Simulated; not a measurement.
# Tl2OsCl6 (started from the K2PtCl6 type) (Fm-3m): how robust is the cRPA U?

Aim: hold the target of a cRPA run on Tl2OsCl6 (started from the K2PtCl6 type) (Fm-3m) and move one thing at a time.

Method: constrained RPA on PBEsol, plane waves, PAW.

Report form: the programs' logs are mostly left out.

The structure was built from a prototype and need not be the compound's stable phase.

### Step 1. The starting structure

It takes space group Fm-3m (No. 225, cubic). Conventional cell: a = 9.580 Å, b = 9.580 Å, c = 9.580 Å, α = 90.00°, β = 90.00°, γ = 90.00°. Nearest to Tl lie 12 Cl at 3.39 Å. Os has 6 Cl at 2.31 Å nearest. Cl has 1 Os at 2.31 Å nearest. Farther neighbours and most contacts between anions are not listed.

The structure was relaxed with PBEsol. The structure type comes from a generator and need not be one that this composition takes. The structure was generated from a model, not taken from a measurement. The runs that relaxed it are not among those shown. The program's search for lower electronic states was switched off, so nothing shows that the state found is the lowest. Spin-orbit coupling is left out unless a step names it. The default PAW set here is soft_2. Its files were made with PBE.

### Step 2. Base: Os t2g, bands v2 to c1, 2×2×2 mesh, medium accuracy

Constrained RPA screens the interaction with every transition except those inside the target bands, which a later many-body model would treat itself.

input.yaml

```yaml
crystal:
  lattice:
    - [4.79022585, 0.0, -4.79022585]
    - [0.0, 4.79022585, -4.79022585]
    - [4.79022585, 4.79022585, 0.0]
  atoms:
    - { symbol: Tl, position: [0.25, 0.25, 0.25] }
    - { symbol: Tl, position: [0.75, 0.75, 0.75] }
    - { symbol: Os, position: [0.0, 0.0, 0.0] }
    - { symbol: Cl, position: [0.2409702821, 0.2409702821, 0.7590297179] }
    - { symbol: Cl, position: [0.7590297179, 0.7590297179, 0.2409702821] }
    - { symbol: Cl, position: [0.2409702821, 0.7590297179, 0.2409702821] }
    - { symbol: Cl, position: [0.7590297179, 0.2409702821, 0.7590297179] }
    - { symbol: Cl, position: [0.7590297179, 0.2409702821, 0.2409702821] }
    - { symbol: Cl, position: [0.2409702821, 0.7590297179, 0.7590297179] }
kpoints:
  mp_grid: { grid: [4, 4, 4] }
hamiltonian:
  xc: pbesol
scf:
  occupations: { method: gaussian, width: 0.08 }
  n_extra_bands: 19
  max_iter: 150
  lower_state_search: "off"
output:
  crpa:
    kmesh: [2, 2, 2]
    target_bands: [v2, c1]
    projections: [{ species: Os, l: d, shell: 5, orbitals: [dxz, dyz, dxy] }]
  local_orbitals:
    kmesh: [4, 4, 4]
    orbitals: [{ species: Os, l: d, shell: 5, orbitals: [dxz, dyz, dxy] }]
    window: { bands: [v2, c1] }
    seedname: lo
```

Run with:

```
> dft run input.yaml --threads 4 --pin off --max-ram 14745MiB --backend cpu --events-out ev --progress --plain --runs-dir out
```

Elapsed: 26 s, on 4 threads of Arm Neoverse V1, shared host; peak memory 1 GiB.

This step gave:

```
U                                                 : 2.334 eV
U prime (inter-orbital)                           : 1.844 eV
J                                                 : 0.1982 eV
bare V                                            : 9.453 eV
bare J                                            : 0.2907 eV
stated bound on U                                 : 0.004805 eV
U over bare V                                     : 0.2469
electrons in the window                           : 4.000
head of the constrained inverse dielectric matrix : 0.1859
least eigenvalue of the projection's overlap      : 0.5242
target functions                                  : 3
bands in the sums                                 : 86
r.m.s. miss of the model bands                    : 0.002674 eV
width of the target bands                         : 0.8924 eV
weight of the projected orbitals in the window    : 0.6188
```

On the Os t2g shell, screening brings the on-site interaction from 9.5 eV down to U = 2.33 eV.

### Step 3. Changed: 4×4×4 mesh

input.yaml: that of step 2 with these lines changed.

```diff
@@ -26,9 +26,4 @@
   crpa:
-    kmesh: [2, 2, 2]
+    kmesh: [4, 4, 4]
     target_bands: [v2, c1]
     projections: [{ species: Os, l: d, shell: 5, orbitals: [dxz, dyz, dxy] }]
-  local_orbitals:
-    kmesh: [4, 4, 4]
-    orbitals: [{ species: Os, l: d, shell: 5, orbitals: [dxz, dyz, dxy] }]
-    window: { bands: [v2, c1] }
-    seedname: lo
```

Elapsed: 4.5 min, on 4 threads; peak memory 1.4 GiB.

This step gave:

```yaml
u: 2.335 eV
u_prime_inter_orbital: 1.855 eV
j: 0.1942 eV
bare_v: 9.189 eV
bare_j: 0.2858 eV
stated_bound_on_u: 0.005014 eV
u_over_bare_v: 0.2541
electrons_in_the_window: 4.000
head_of_the_constrained_inverse_dielectric_matrix: 0.2210
least_eigenvalue_of_the_projection_s_overlap: 0.5242
target_functions: 3
bands_in_the_sums: 86
width_of_the_target_bands: 0.8924 eV
weight_of_the_projected_orbitals_in_the_window: 0.6188
```

On the Os t2g shell, screening brings the on-site interaction from 9.2 eV down to U = 2.34 eV.

### Step 4. Changed: sums over states

input.yaml: that of step 3 with these lines changed.

```diff
@@ -26,4 +26,7 @@
   crpa:
-    kmesh: [4, 4, 4]
+    kmesh: [2, 2, 2]
     target_bands: [v2, c1]
     projections: [{ species: Os, l: d, shell: 5, orbitals: [dxz, dyz, dxy] }]
+    accuracy: sum_over_states
+    n_empty_bands: 84
+    ecut_chi: 136
```

Wall time 9 s (4 threads); peak memory 0.77 GiB.

This variant gives U = 2.42 eV against 2.33 eV. It is a finite sum over empty states with no bound on its error and stays out of the table below.

### Step 5. Changed: sums over states on smooth products

input.yaml: that of step 4 with these lines changed.

```diff
@@ -30,2 +30,3 @@
     accuracy: sum_over_states
+    pair_densities: pseudo
     n_empty_bands: 84
```

It took 7.2 s on 4 threads; peak memory 0.69 GiB.

This variant gives U = 2.45 eV against 2.33 eV. It is a finite sum over empty states with no bound on its error and stays out of the table below.

### Step 6. Changed: a hybrid parent, which the program doesn't serve

This step: constrained RPA on HSE06, plane waves, PAW.

input.yaml: that of step 5 with these lines changed.

```diff
@@ -18,3 +18,3 @@
 hamiltonian:
-  xc: pbesol
+  xc: hse06
 scf:
@@ -29,5 +29 @@
     projections: [{ species: Os, l: d, shell: 5, orbitals: [dxz, dyz, dxy] }]
-    accuracy: sum_over_states
-    pair_densities: pseudo
-    n_empty_bands: 84
-    ecut_chi: 136
```

The job ended after 0.02 s (4 threads; peak memory 0.032 GiB).

The input was rejected at the start.

The program's message: “Error: output.crpa with hamiltonian.xc: <hybrid> — the cRPA pass is not lent the exchange term, and with exact exchange the velocity is complete only between two filled bands or a filled and an empty …”

The fault put into this input: a hybrid parent, which the program doesn't serve.

### Step 7. Changed: LDA

This step: constrained RPA on LDA, plane waves, PAW.

input.yaml: that of step 6 with these lines changed.

```diff
@@ -18,3 +18,3 @@
 hamiltonian:
-  xc: hse06
+  xc: lda
 scf:
```

It took 27 s on 4 threads; peak memory 1 GiB; 98 s of CPU time.

This step gave:

```
U                                                 : 2.290 eV
U prime (inter-orbital)                           : 1.802 eV
J                                                 : 0.1969 eV
bare V                                            : 9.425 eV
bare J                                            : 0.2891 eV
stated bound on U                                 : 0.004678 eV
U over bare V                                     : 0.2430
electrons in the window                           : 4.000
head of the constrained inverse dielectric matrix : 0.1805
least eigenvalue of the projection's overlap      : 0.5225
target functions                                  : 3
bands in the sums                                 : 86
width of the target bands                         : 0.9097 eV
weight of the projected orbitals in the window    : 0.6172
```

On the Os t2g shell, screening brings the on-site interaction from 9.4 eV down to U = 2.29 eV.

### Step 8. Changed: PBE

This step: constrained RPA on PBE, plane waves, PAW.

input.yaml: that of step 7 with these lines changed.

```diff
@@ -18,3 +18,3 @@
 hamiltonian:
-  xc: lda
+  xc: pbe
 scf:
```

The job ended after 25 s (4 threads; peak memory 1 GiB; 96 s of CPU time).

This step gave:

```yaml
u: 2.411 eV
u_prime_inter_orbital: 1.913 eV
j: 0.2017 eV
bare_v: 9.539 eV
bare_j: 0.2956 eV
stated_bound_on_u: 0.005003 eV
u_over_bare_v: 0.2528
electrons_in_the_window: 4
head_of_the_constrained_inverse_dielectric_matrix: 0.1944
least_eigenvalue_of_the_projection_s_overlap: 0.5312
target_functions: 3
bands_in_the_sums: 86
width_of_the_target_bands: 0.8587 eV
weight_of_the_projected_orbitals_in_the_window: 0.6233
```

On the Os t2g shell, screening brings the on-site interaction from 9.5 eV down to U = 2.41 eV.

### Step 9. Side by side

Times are wall times on 4 threads of Arm Neoverse V1, shared host, good to a factor of about two.

| run | bare V (eV) | U (eV) | J (eV) | bound on U (eV) | width (eV) | time |
| --- | --- | --- | --- | --- | --- | --- |
| target window | 9.45 | 2.334 | 0.198 | 0.0048 | 0.89 | 26 s |
| 4×4×4 mesh | 9.19 | 2.335 | 0.194 | 0.0050 | 0.89 | 4.5 min |
| LDA | 9.43 | 2.290 | 0.197 | 0.0047 | 0.91 | 27 s |
| PBE | 9.54 | 2.411 | 0.202 | 0.0050 | 0.86 | 25 s |

### Step 10. Outcome

* target window: U 2.33 eV, J 0.20 eV
* 4×4×4 mesh: U 2.34 eV, J 0.19 eV
* LDA: U 2.29 eV, J 0.20 eV
* PBE: U 2.41 eV, J 0.20 eV

4×4×4 mesh moves U by +0.001 eV (within the solver's bounds, for the mean over orbitals) at 10 times the time. LDA moves U by −0.04 eV. PBE moves U by +0.08 eV. The printed bound covers the solver alone, not the mesh. The parent state is non-magnetic and the interaction static (zero frequency); U depends on the window and the orbitals, so it belongs to this model alone. Spin-orbit coupling, which is strong for atoms this heavy, is left out. Coarse meshes can leave U off its limit, most where the target bands are metallic.

[Paths, hosts, dates, memory and timing lines, banners, echoed tables and standing remarks are left out of the program output.]

[Logs are printed without paths, hosts, clocks, repeated set-up lines and the standing remarks that a program may print on its own settings, such as how far it seeks lower states.]

[Runs of the session that timed out or met a known fault of the program may be left out.]

[Hosts, paths, dates, database ids (printed as entryN), source tags and the programs' standing remarks are cut or masked in the printed files.]
